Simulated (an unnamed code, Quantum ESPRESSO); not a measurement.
# Conductance against width: vacuum gaps between two Mo(110) faces, part 3 of 6

How fast does transmission decay with width? The series: vacuum gaps between two Mo(110) faces.

Quantum ESPRESSO 7.5; plane-wave DFT, PBE, PseudoDojo norm-conserving pseudopotentials; cross-check by the unnamed code with PAW datasets.

So far. Step 2 (Self-consistent run, 3 Å): The run needed 14 iterations to bring the estimated error under 1e-07 Ry; the largest force on any atom, held or free, is 1.31 eV/Å. Step 3 (Transmission with pwcond.x, 3 Å): The run is unpolarised; a magnetic state was not tried, may lie lower and would change T.

**4. The same in the unnamed code, 3 Å**

A second code with its own PAW datasets, on the same atoms.

Level of this step: plane-wave DFT, PBE, unnamed-code PAW (unnamed code).

The input, input.yaml:

```yaml
crystal:
  lattice:
    - [3.16, 0.0, 0.0]
    - [1.58, 2.2344574285, 0.0]
    - [0.0, 0.0, 36.5168614282]
  atoms:
    - { symbol: Mo, position: [0.0, 0.0, 0.0] }
    - { symbol: Mo, position: [0.5, 0.0, 0.0611897447] }
    - { symbol: Mo, position: [0.0, 0.0, 0.1223794894] }
    - { symbol: Mo, position: [0.5, 0.0, 0.1835692341] }
    - { symbol: Mo, position: [0.0, 0.0, 0.2447589789] }
    - { symbol: Mo, position: [0.5, 0.0, 0.3059487236] }
    - { symbol: Mo, position: [0.0, 0.0, 0.3671384683] }
    - { symbol: Mo, position: [0.5, 0.0, 0.428328213] }
    - { symbol: Mo, position: [0.0, 0.0, 0.5104820423] }
    - { symbol: Mo, position: [0.5, 0.0, 0.571671787] }
    - { symbol: Mo, position: [0.0, 0.0, 0.6328615317] }
    - { symbol: Mo, position: [0.5, 0.0, 0.6940512764] }
    - { symbol: Mo, position: [0.0, 0.0, 0.7552410211] }
    - { symbol: Mo, position: [0.5, 0.0, 0.8164307659] }
    - { symbol: Mo, position: [0.0, 0.0, 0.8776205106] }
    - { symbol: Mo, position: [0.5, 0.0, 0.9388102553] }
kpoints:
  mp_grid: { grid: [9, 11, 1] }
hamiltonian:
  xc: pbe
scf:
  occupations: { method: fermi_dirac, width: 0.1 }
  convergence: { dr2_threshold: 1.0e-08 }
output:
  transmission: { leads: [[0, 2]], e_range: [-0.4, 0.4], de: 0.4, kmesh: [16, 16] }
  write_potential: true
  write_density: true
  volumetric_format: npy
  elf: true
```

Started as:

```
$ dft run input.yaml --threads 8 --pin off --max-ram 16384MiB --backend cpu --events-out ev --progress --plain --runs-dir out
```

Numbers of over 12 decimals in the logs are rounded to 6 here.

Log:

```text
Warning: crystal.symmetry: narrowed to the stabiliser of the k-point mesh — unitary ops 8 → 4; excluded 4 operations that carry a point of the 9×11×1 mesh (shift [0, 0, 0]) off the mesh (the run samples exactly the mesh kpoints.mp_grid names, as under crystal.symmetry.detect: false, and its converged state has the mesh's symmetry, not the crystal's; ε∞, the Born charges and the force constants of a linear response (`dielectric:` by the response, `phonons.method: dfpt`) are averaged over those of the crystal's operations that the state keeps within a tolerance, where `mesh_tensors`, `unaveraged_element` or `gamma_mean_max_change_ev_ang2` stands beside them; [rest of the remark cut]
Engine: dft, aarch64-unknown-linux-gnu
Pseudopotentials: kind: paw
Pseudopotential: Mo, paw, valence charge 14, recommended cutoff 420 eV (normal), Mo.paw
Functional definition: PBE
  parameter kappa = 0.804
  parameter beta = 0.066725
  exchange = pbe_x(kappa = kappa, mu = beta*pi^2/3)
  correlation = pbe_c(beta = beta)
Crystal: 16 atoms, lattice volume = 257.841 Å³
Basis set: ecut = 420 eV, 5121 PW (Γ)
Bands: 135, of which v1, the nominal top of the filled ones, is band 112 counted from 1 (111 counted from 0)
Symmetry: 4 space group operations
k-points: 50 of 99
Non-local potential: Mo, projectors of the file, l = 0: 3, l = 1: 2, l = 2: 2, l = 3: 1
PAW form: soft (Blöchl's): semilocal exchange-correlation on the pseudo side does not see the compensation charge
PAW one-centre angular grid: Mo, 590 points (default); XC on 64 Gauss nodes
Initial density: superposition of atomic densities (neutral atoms: chi_scale 0, normalization atom), corrected by the library's trained network
Initial wavefunctions: pseudopotential atomic-orbital guess
Functional: x = pbe(κ = 0.804, μ = 0.219515), c = pbe(β = 0.066725)
SCF iter   1: F=—  HF=-79295.584312 eV  |F-HF|=—  |Δ(HF+E_count)|=         —  Δρ=7.10e-3  dr2=7.82e0  ethr=1.77e-3  ⟨swp⟩=5.0  Hψ=49616  notcnv=0  defer=174
automatic band count: the SCF goes on with 158 bands, as 135 were too few: the levels above may hold too much charge
preconditioner: auto → Kerker (q_TF=auto, 2.665 Å⁻¹)  [metal: Δε(μ)=0.014 eV  Ē_g=5.527 eV  σ=0.100 eV  W_gap=0.03  n_scr=82 (ndim 8)  ℏωp=22.7 eV  f_vac=0.000  D(μ)=10.79/eV (n_scr^D=90)]
SCF iter   2: F=—  HF=-79295.553557 eV  |F-HF|=—  |Δ(HF+E_count)|=   3.08e-2  Δρ=4.08e-3  dr2=3.26e0  ethr=1.77e-3  ⟨swp⟩=1.1  Hψ=9107  notcnv=0  defer=170
SCF iter   3: F=—  HF=-79295.529536 eV  |F-HF|=—  |Δ(HF+E_count)|=   2.40e-2  Δρ=5.47e-4  dr2=5.41e-2  ethr=1.45e-3  ⟨swp⟩=1.0  Hψ=7450  notcnv=0  defer=197
SCF iter   4: F=—  HF=-79295.528945 eV  |F-HF|=—  |Δ(HF+E_count)|=   5.91e-4  Δρ=1.65e-4  dr2=6.81e-4  ethr=2.41e-5  ⟨swp⟩=1.0  Hψ=7510  notcnv=0  defer=246
SCF iter   5: F=—  HF=-79295.528914 eV  |F-HF|=—  |Δ(HF+E_count)|=   3.09e-5  Δρ=3.81e-5  dr2=4.12e-5  ethr=3.04e-7  ⟨swp⟩=1.5  Hψ=7497  notcnv=0  defer=246
SCF iter   6: F=—  HF=-79295.528922 eV  |F-HF|=—  |Δ(HF+E_count)|=   8.04e-6  Δρ=8.79e-6  dr2=7.80e-7  ethr=1.84e-8  ⟨swp⟩=1.8  Hψ=7961  notcnv=0  defer=246
SCF iter   7: F=—  HF=-79295.528802 eV  |F-HF|=—  |Δ(HF+E_count)|=   1.20e-4  Δρ=2.13e-6  dr2=4.73e-8  ethr=3.48e-10  ⟨swp⟩=2.0  Hψ=9692  notcnv=0  defer=250
SCF iter   8: F=-79295.528802 eV  HF=-79295.528802 eV  |F-HF|=6.30e-9  |Δ(HF+E_count)|=   4.90e-9  Δρ=5.35e-7  dr2=6.68e-9  ethr=4.46e-12  ⟨swp⟩=8.1  Hψ=19378  notcnv=0
SCF 1 converged in 8 iterations: F = -79295.528802 eV  dr2 = 6.68e-9
  greatest PAW one-centre occupation: 0.998 electrons in one spin orbital (limit 2), on the Mo atom at site 14 (counted from 0), in its partial waves of l = 0
transmission: 861 of 8580 steps passed
transmission: 1716 of 8580 steps passed
[...]
transmission: 8580 of 8580 steps passed
SCF converged after 8 iterations
Free energy (F): -79295.528802 eV
Harris-Foulkes:  -79295.528802 eV  (|F-HF|=6.30e-9)
Internal energy: -79295.169228 eV  (E = F + TS)
E sigma→0 (E₀):  -79295.349015 eV
Entropy (-TS):   -0.359574 eV (-22.473 meV/atom)
Fermi energy:    20.323653 eV
--- Per-component energies (eV) ---
  E_band       = -1037.582091
  E_kinetic    = 7043.307836
  E_local      = -14587.079650  (includes V_loc(G=0)·N_el)
  E_nonlocal   = 2281.304677
  E_hartree    = 5092.886335
  E_xc         = -2932.741241
  E_vxc        = -3659.960152  (∫ρ·V_xc dr)
  E_paw        = -51218.616923  (= ΣΔE_a)
  E_vpaw       = -2300.932967  (= ΣTr[D̂ρ^β])
  E_aug_tail   = 0.000673  (compensation charges beyond the density's cutoff)
  E_ewald      = -24974.230935
  E_smearing   = -0.359574  (= −TS)
  E_closure    = -0.000000  (closes the sum)
  Σ components = -79295.528802   (vs F -79295.528802, Δ=0.00e0)
--- Band table (eV; the first three rows and the last of 50) ---
  k-point 0: bands = [... 108 lower, 19.3370, 19.3992, 19.6180, 19.8958, 20.1609, 20.3379, 20.3384, 20.6874, ... 42 higher]
  k-point 1: bands = [... 108 lower, 19.3289, 19.3401, 19.3416, 19.4095, 19.5176, 19.7752, 19.8257, 19.9020, ... 42 higher]
  k-point 2: bands = [... 108 lower, 19.1618, 19.1796, 19.2151, 19.2373, 19.4110, 19.6758, 19.7235, 19.7742, ... 42 higher]
  k-point 49: bands = [... 108 lower, 20.7311, 20.7676, 20.8196, 20.8857, 21.1291, 21.1492, 21.1777, 21.2708, ... 42 higher]
--- Transmission ---
  basis      : 63 plane waves across, 66 finite elements along
  points     : 130, standing for a mesh of 16 x 16
  energies   : 3 from -0.400000 to 0.400000 eV about the Fermi level, 0.400000 eV apart; the leads are filled to 0.000000 eV, and channels, transmission and decay are at 0.000000 eV
  crystal 0  : Mo2, at the sites [0, 2], period 4.4689 Å, over 35.75 Å; its Hamiltonian steps by up to 2.1 meV
    offset         : up to 0.0000 Å between an atom of the period and one for which it stands
    channels       : 1.093750e0 a spin
    conductance    : none, the energies end too early or step too widely for 300 K: set another output.transmission.e_range or a lower de, or, where they end at an eighth of basis.ecutwfc, a higher one
    slowest decay  : 0.0886 /Å at (0.5000, 0.3750)
  junction   : crystal 0 to crystal 0, -0.42 to 31.63 Å
    transmission   : 5.260336e-1 a spin
    conductance    : none, the energies end too early or step too widely for 300 K: set another output.transmission.e_range or a lower de, or, where they end at an eighth of basis.ecutwfc, a higher one
```

Elapsed: 77 s, on 8 threads of Arm Neoverse N1, shared host; peak memory 2.5 GiB.

Read from the output:

| Item | Value |
| --- | --- |
| free energy | -79295.5288 eV |
| energy at zero smearing | -79295.3490 eV |
| smearing term TS | 0.3596 eV |
| Fermi energy | 20.32 eV |
| symmetry operations | 4 |
| transmission at the Fermi level, one spin | 0.5260 |
| step of the lead's Hamiltonian over a period | 2.1 meV |

Per spin; mean over the k mesh across the current. The transmission, zone mean by energy, zero at the Fermi level:

```tsv
energy (eV)	transmission, zone mean
-0.400	0.529
0.000	0.526
0.400	0.629
```

Per spin; mean over the k mesh across the current. Open channels, zone mean against energy, zero at the Fermi level:

```tsv
energy (eV)	open channels, zone mean
-0.400	0.977
0.000	1.09
0.400	1.41
```

ELF in the ca plane at fractional y = 0.000, with atoms of Mo within 0.2 Å of it. It is the smooth field of the valence electrons, not physical close to the nuclei.

Values, 5 rows by 16 columns, each cell a mean:
```
0.28 0.26 0.45 0.65 0.34 0.24 0.27 0.30 0.66 0.42 0.26 0.28 0.55 0.59 0.28 0.24
0.49 0.56 0.28 0.26 0.34 0.62 0.34 0.25 0.26 0.29 0.58 0.46 0.28 0.27 0.42 0.61
0.56 0.59 0.32 0.31 0.41 0.60 0.44 0.32 0.29 0.33 0.60 0.55 0.33 0.33 0.50 0.60
0.39 0.43 0.31 0.38 0.31 0.49 0.27 0.23 0.39 0.31 0.45 0.37 0.34 0.35 0.35 0.47
0.32 0.31 0.48 0.62 0.36 0.28 0.32 0.34 0.62 0.46 0.31 0.31 0.57 0.59 0.31 0.29
```
Columns run along c (16.0 Å, from fractional 0.28 to 0.72 of the cell), rows up along a (3.2 Å). Atoms in or near the plane, at fractional coordinates: Mo at (0.31, 0.50), Mo at (0.37, 0.00), Mo at (0.43, 0.50), Mo at (0.51, 0.00), Mo at (0.57, 0.50), Mo at (0.63, 0.00), Mo at (0.69, 0.50).

Electrostatic potential energy in the ca plane at fractional y = 0.000, with atoms of Mo within 0.2 Å of it. With pseudopotentials it is smooth inside the atoms' cores, unlike the true potential.

Ten even steps from '0' (-66 eV) to '9' (22 eV), each cell a mean:
```
99999984102799999999962015899999973013799999
98778997546898777999985457998778986457998778
85225899889986324799999899974235899889985224
72002799999984001599999999961003899999973002
73103799999985102699999999962014899999974103
86446898778997546899997778986457998778987546
99889985224799889999973236899889984225899889
99999973002699999999851004899999962003799999
```
Columns run along c (16.0 Å, from fractional 0.28 to 0.72 of the cell; values clipped at the 3rd and 97th percentile), rows up along a (3.2 Å). Atoms in or near the plane, at fractional coordinates: Mo at (0.31, 0.50), Mo at (0.37, 0.00), Mo at (0.43, 0.50), Mo at (0.51, 0.00), Mo at (0.57, 0.50), Mo at (0.63, 0.00), Mo at (0.69, 0.50).

The unnamed code finds T = 0.526 against pwcond's 0.523.

**5. Ground state, 4 Å**

Level of this step: plane-wave DFT, PBE, PseudoDojo norm-conserving pseudopotentials (Quantum ESPRESSO 7.5).

The input, j1.scf.in:

```
&control
  prefix = 'j1.scf'
  outdir = './out'
  pseudo_dir = './pseudo'
  calculation = 'scf'
  tprnfor = .true.
/
&system
  ibrav = 0
  nat = 16
  ntyp = 1
  ecutwfc = 72
  ecutrho = 288
  occupations = 'smearing'
  smearing = 'mv'
  degauss = 0.01
/
&electrons
  conv_thr = 1e-07
  mixing_beta = 0.25
  electron_maxstep = 120
  mixing_mode = 'local-TF'
/
ATOMIC_SPECIES
  Mo  95.9500  Mo.dojo-sr-pbe-0.4.1-standard.upf
CELL_PARAMETERS angstrom
  3.16000000000000 0.00000000000000 0.00000000000000
  1.58000000000000 2.23445742854949 0.00000000000000
  0.00000000000000 0.00000000000000 37.51686142824235
ATOMIC_POSITIONS crystal
  Mo  0.000000000000 0.000000000000 0.000000000000
  Mo  0.500000000000 0.000000000000 0.059558751545
  Mo  0.000000000000 0.000000000000 0.119117503090
  Mo  0.500000000000 0.000000000000 0.178676254635
  Mo  0.000000000000 0.000000000000 0.238235006180
  Mo  0.500000000000 0.000000000000 0.297793757725
  Mo  0.000000000000 0.000000000000 0.357352509269
  Mo  0.500000000000 0.000000000000 0.416911260814
  Mo  0.000000000000 0.000000000000 0.523529987641
  Mo  0.500000000000 0.000000000000 0.583088739186
  Mo  0.000000000000 0.000000000000 0.642647490731
  Mo  0.500000000000 0.000000000000 0.702206242275
  Mo  0.000000000000 0.000000000000 0.761764993820
  Mo  0.500000000000 0.000000000000 0.821323745365
  Mo  0.000000000000 0.000000000000 0.880882496910
  Mo  0.500000000000 0.000000000000 0.940441248455
K_POINTS automatic
  9 11 1 0 0 0
```

Started as:

```
$ OMP_NUM_THREADS=1 mpirun -n 8 pw.x -nk 4 -in j1.scf.in > j1.scf.out
```

Log:

```text
[banner, memory and clock lines left out]
Program PWSCF v.7.5 starts
[...]
Message from routine setup:
[...]
number of electrons       =       224.00
     number of Kohn-Sham states=          134
     kinetic-energy cutoff     =      72.0000  Ry
     charge density cutoff     =     288.0000  Ry
[...]
number of k points=    50  Marzari-Vanderbilt smearing, width (Ry)=  0.0100
[...]
Dense  grid:   147181 G-vectors     FFT dimensions: (  36,  27, 384)
[...]
Starting wfcs are  160 randomized atomic wfcs
[...]
estimated scf accuracy    <       7.25061830 Ry
[...]
estimated scf accuracy    <       2.87877724 Ry
[...]
estimated scf accuracy    <       0.47442057 Ry
[...]
estimated scf accuracy    <       0.12421038 Ry
[...]
estimated scf accuracy    <       0.04437648 Ry
[...]
estimated scf accuracy    <       0.00562535 Ry
[...]
estimated scf accuracy    <       0.00168383 Ry
[...]
estimated scf accuracy    <       0.00021975 Ry
[...]
estimated scf accuracy    <       0.00001071 Ry
[...]
estimated scf accuracy    <       0.00006924 Ry
[...]
estimated scf accuracy    <       0.00000589 Ry
[...]
estimated scf accuracy    <       0.00000219 Ry
[...]
estimated scf accuracy    <       0.00000034 Ry
[...]
the Fermi energy is    19.9275 ev
!    total energy              =   -2248.74430449 Ry
     estimated scf accuracy    <       0.00000009 Ry
     smearing contrib. (-TS)   =      -0.00025525 Ry
     internal energy E=F+TS    =   -2248.74404925 Ry
[...]
one-electron contribution =    -983.14677120 Ry
     hartree contribution      =     621.10085953 Ry
     xc contribution           =    -329.62223822 Ry
     ewald contribution        =   -1557.07589936 Ry
     convergence has been achieved in  14 iterations
[...]
Total force =     0.029594     Total SCF correction =     0.002183
[...]
```

This step gave:

- free energy: -30595.7249 eV
- Fermi energy: 19.93 eV

**6. The open system, 4 Å**

The input, j1.cond.in:

```
&inputcond
  outdir = './out'
  prefixt = 'j1.scf'
  tran_file = 'j1.cond.dat'
  bdl = 1.4142135633
  bds = 11.8724245032
  ikind = 1
  ewind = 4.0
  epsproj = 1e-05
  nz1 = 7
  energy0 = 0.4
  denergy = -0.4
/
73
  0.00000000 0.00000000 0.00390625
  0.00000000 0.06250000 0.00781250
  0.00000000 0.12500000 0.00781250
  0.00000000 0.18750000 0.00781250
  0.00000000 0.25000000 0.00781250
  0.00000000 0.31250000 0.00781250
  0.00000000 0.37500000 0.00781250
  0.00000000 0.43750000 0.00781250
  0.00000000 0.50000000 0.00390625
  0.06250000 0.00000000 0.01562500
  0.06250000 0.12500000 0.01562500
  0.06250000 0.18750000 0.01562500
  0.06250000 0.25000000 0.01562500
  0.06250000 0.31250000 0.01562500
  0.06250000 0.37500000 0.01562500
  0.06250000 0.43750000 0.01562500
  0.06250000 0.50000000 0.01562500
  0.12500000 0.00000000 0.01562500
  0.12500000 0.06250000 0.00781250
  0.12500000 0.18750000 0.01562500
  0.12500000 0.25000000 0.01562500
  0.12500000 0.31250000 0.01562500
  0.12500000 0.37500000 0.01562500
  0.12500000 0.43750000 0.01562500
  0.12500000 0.50000000 0.01562500
  0.12500000 0.56250000 0.00781250
  0.18750000 0.00000000 0.01562500
  0.18750000 0.06250000 0.01562500
  0.18750000 0.25000000 0.01562500
  0.18750000 0.31250000 0.01562500
  0.18750000 0.37500000 0.01562500
  0.18750000 0.43750000 0.01562500
  0.18750000 0.50000000 0.01562500
  0.18750000 0.56250000 0.01562500
  0.25000000 0.00000000 0.01562500
  0.25000000 0.06250000 0.01562500
  0.25000000 0.12500000 0.00781250
  0.25000000 0.31250000 0.01562500
  0.25000000 0.37500000 0.01562500
  0.25000000 0.43750000 0.01562500
  0.25000000 0.50000000 0.01562500
  0.25000000 0.56250000 0.01562500
  0.25000000 0.62500000 0.00781250
  0.31250000 0.00000000 0.01562500
  0.31250000 0.06250000 0.01562500
  0.31250000 0.12500000 0.01562500
  0.31250000 0.37500000 0.01562500
  0.31250000 0.43750000 0.01562500
  0.31250000 0.50000000 0.01562500
  0.31250000 0.56250000 0.01562500
  0.31250000 0.62500000 0.01562500
  0.37500000 0.00000000 0.01562500
  0.37500000 0.06250000 0.01562500
  0.37500000 0.12500000 0.01562500
  0.37500000 0.18750000 0.00781250
  0.37500000 0.43750000 0.01562500
  0.37500000 0.50000000 0.01562500
  0.37500000 0.56250000 0.01562500
  0.37500000 0.62500000 0.01562500
  0.37500000 0.68750000 0.00781250
  0.43750000 0.00000000 0.01562500
  0.43750000 0.06250000 0.01562500
  0.43750000 0.12500000 0.01562500
  0.43750000 0.18750000 0.01562500
  0.43750000 0.50000000 0.01562500
  0.43750000 0.56250000 0.01562500
  0.43750000 0.62500000 0.01562500
  0.43750000 0.68750000 0.01562500
  0.50000000 0.00000000 0.00781250
  0.50000000 0.06250000 0.01562500
  0.50000000 0.12500000 0.01562500
  0.50000000 0.18750000 0.01562500
  0.50000000 0.25000000 0.00781250
3
```

Started as:

```
$ OMP_NUM_THREADS=1 mpirun -n 8 pwcond.x -in j1.cond.in > j1.cond.out
```

Log:

```text
[banner, memory and clock lines left out]
Program PWCOND v.7.5 starts
[citation notice left out]

[...]
./out/j1.scf.save/

     IMPORTANT: XC functional enforced from input :
     Exchange-correlation= PBE
                           (   1   4   3   4   0   0   0)
     Any further DFT definition will be discarded
     Please, verify this is what you really want

     Reading collected, re-writing distributed wavefunctions

===== INPUT FILE containing all the regions =====

     GEOMETRY:

     lattice parameter (alat)  =       5.9715  a.u.
[...]
---  E-Ef =   -0.4000000  k =    0.5000000   0.2500000
---  ie =          3  ik =         73
 Nchannels of the left tip =            1
 Right moving states:
   k1(2pi/a)   k2(2pi/a)   E-Ef (eV)
   0.1158992   0.0000000  -0.4000000
 Left moving states:
   k1(2pi/a)   k2(2pi/a)   E-Ef (eV)
  -0.1158992   0.0000000  -0.4000000

 to transmit
 Band j to band i transmissions and reflections:
    j         i     |T_ij|^2    |R_ij|^2

    1 -->     1     0.01713     0.98287
   Total T_j, R_j =    0.01713  0.98287

E-Ef(ev), T(x2 spins) =   -0.4000000   0.0342551
   T_tot     0.40000      0.62077E+00
   T_tot     0.00000      0.41549E+00
   T_tot    -0.40000      0.31000E+00

[...]
```

Numbers from this step:

* transmission at the Fermi level, one spin: 0.2077
* conductance: 0.2077 G₀

Per spin; mean over the k mesh across the current. The transmission, zone mean by energy, zero at the Fermi level:

```tsv
energy (eV)	transmission, zone mean
-0.400	0.155
0.000	0.208
0.400	0.310
```

The run is unpolarised; a magnetic state was not tried, may lie lower and would change T.

T goes from 0.523 to 0.208, a factor of 2.5.

**7. Cross-check with the unnamed code, 4 Å**

Level of this step: plane-wave DFT, PBE, unnamed-code PAW (unnamed code).

The input, input.yaml:

```yaml
crystal:
  lattice:
    - [3.16, 0.0, 0.0]
    - [1.58, 2.2344574285, 0.0]
    - [0.0, 0.0, 37.5168614282]
  atoms:
    - { symbol: Mo, position: [0.0, 0.0, 0.0] }
    - { symbol: Mo, position: [0.5, 0.0, 0.0595587515] }
    - { symbol: Mo, position: [0.0, 0.0, 0.1191175031] }
    - { symbol: Mo, position: [0.5, 0.0, 0.1786762546] }
    - { symbol: Mo, position: [0.0, 0.0, 0.2382350062] }
    - { symbol: Mo, position: [0.5, 0.0, 0.2977937577] }
    - { symbol: Mo, position: [0.0, 0.0, 0.3573525093] }
    - { symbol: Mo, position: [0.5, 0.0, 0.4169112608] }
    - { symbol: Mo, position: [0.0, 0.0, 0.5235299876] }
    - { symbol: Mo, position: [0.5, 0.0, 0.5830887392] }
    - { symbol: Mo, position: [0.0, 0.0, 0.6426474907] }
    - { symbol: Mo, position: [0.5, 0.0, 0.7022062423] }
    - { symbol: Mo, position: [0.0, 0.0, 0.7617649938] }
    - { symbol: Mo, position: [0.5, 0.0, 0.8213237454] }
    - { symbol: Mo, position: [0.0, 0.0, 0.8808824969] }
    - { symbol: Mo, position: [0.5, 0.0, 0.9404412485] }
kpoints:
  mp_grid: { grid: [9, 11, 1] }
hamiltonian:
  xc: pbe
scf:
  occupations: { method: fermi_dirac, width: 0.1 }
  convergence: { dr2_threshold: 1.0e-08 }
output:
  transmission: { leads: [[0, 2]], e_range: [-0.4, 0.4], de: 0.4, kmesh: [16, 16] }
  write_potential: true
  write_density: true
  volumetric_format: npy
```

Started as:

```
$ dft run input.yaml --threads 8 --pin off --max-ram 16384MiB --backend cpu --events-out ev --progress --plain --runs-dir out
```

Log:

```text
[...]
Crystal: 16 atoms, lattice volume = 264.902 Å³
Basis set: ecut = 420 eV, 5263 PW (Γ)
Bands: 135, of which v1, the nominal top of the filled ones, is band 112 counted from 1 (111 counted from 0)
Symmetry: 4 space group operations
k-points: 50 of 99
[...]
k-point 49: bands = [... 108 lower, 20.0717, 20.1198, 20.2963, 20.3887, 20.4813, 20.5028, 20.5270, 20.6116, ... 42 higher]
--- Transmission ---
  basis      : 63 plane waves across, 67 finite elements along
  points     : 130, standing for a mesh of 16 x 16
[...]
channels       : 1.093750e0 a spin
[...]
slowest decay  : 0.0885 /Å at (0.5000, 0.3750)
  junction   : crystal 0 to crystal 0, 0.42 to 33.47 Å
    transmission   : 2.114746e-1 a spin
[...]
[key lines of the parts left out:]
SCF converged after 9 iterations
Free energy (F): -79294.403234 eV
Fermi energy:    19.683673 eV
```

It took 76 s on 8 threads; peak memory 2.6 GiB; 8.6 min of CPU time.

Read from the output:

- free energy: -79294.4032 eV
- energy at zero smearing: -79294.2088 eV
- smearing term TS: 0.3889 eV
- Fermi energy: 19.68 eV
- transmission at the Fermi level, one spin: 0.2115
- step of the lead's Hamiltonian over a period: 2.2 meV

Per spin; mean over the k mesh across the current. Transmission, zone mean against energy, zero at the Fermi level:

```tsv
energy (eV)	transmission, zone mean
-0.400	0.156
0.000	0.211
0.400	0.312
```

The unnamed code finds T = 0.211 against pwcond's 0.208.

(Continued in part 4 of 6.)

[Logs are printed without paths, hosts, clocks, repeated set-up lines and the standing remarks that a program may print on its own settings, such as how far it seeks lower states.]

[Hosts, paths, dates, database ids (printed as entryN), source tags and the programs' standing remarks are cut or masked in the printed files.]

[Maps of the electrostatic potential energy from the unnamed code leave out the sawtooth potential of an applied field or a dipole correction, so their vacuum need not be flat; planar profiles and work functions include it.]
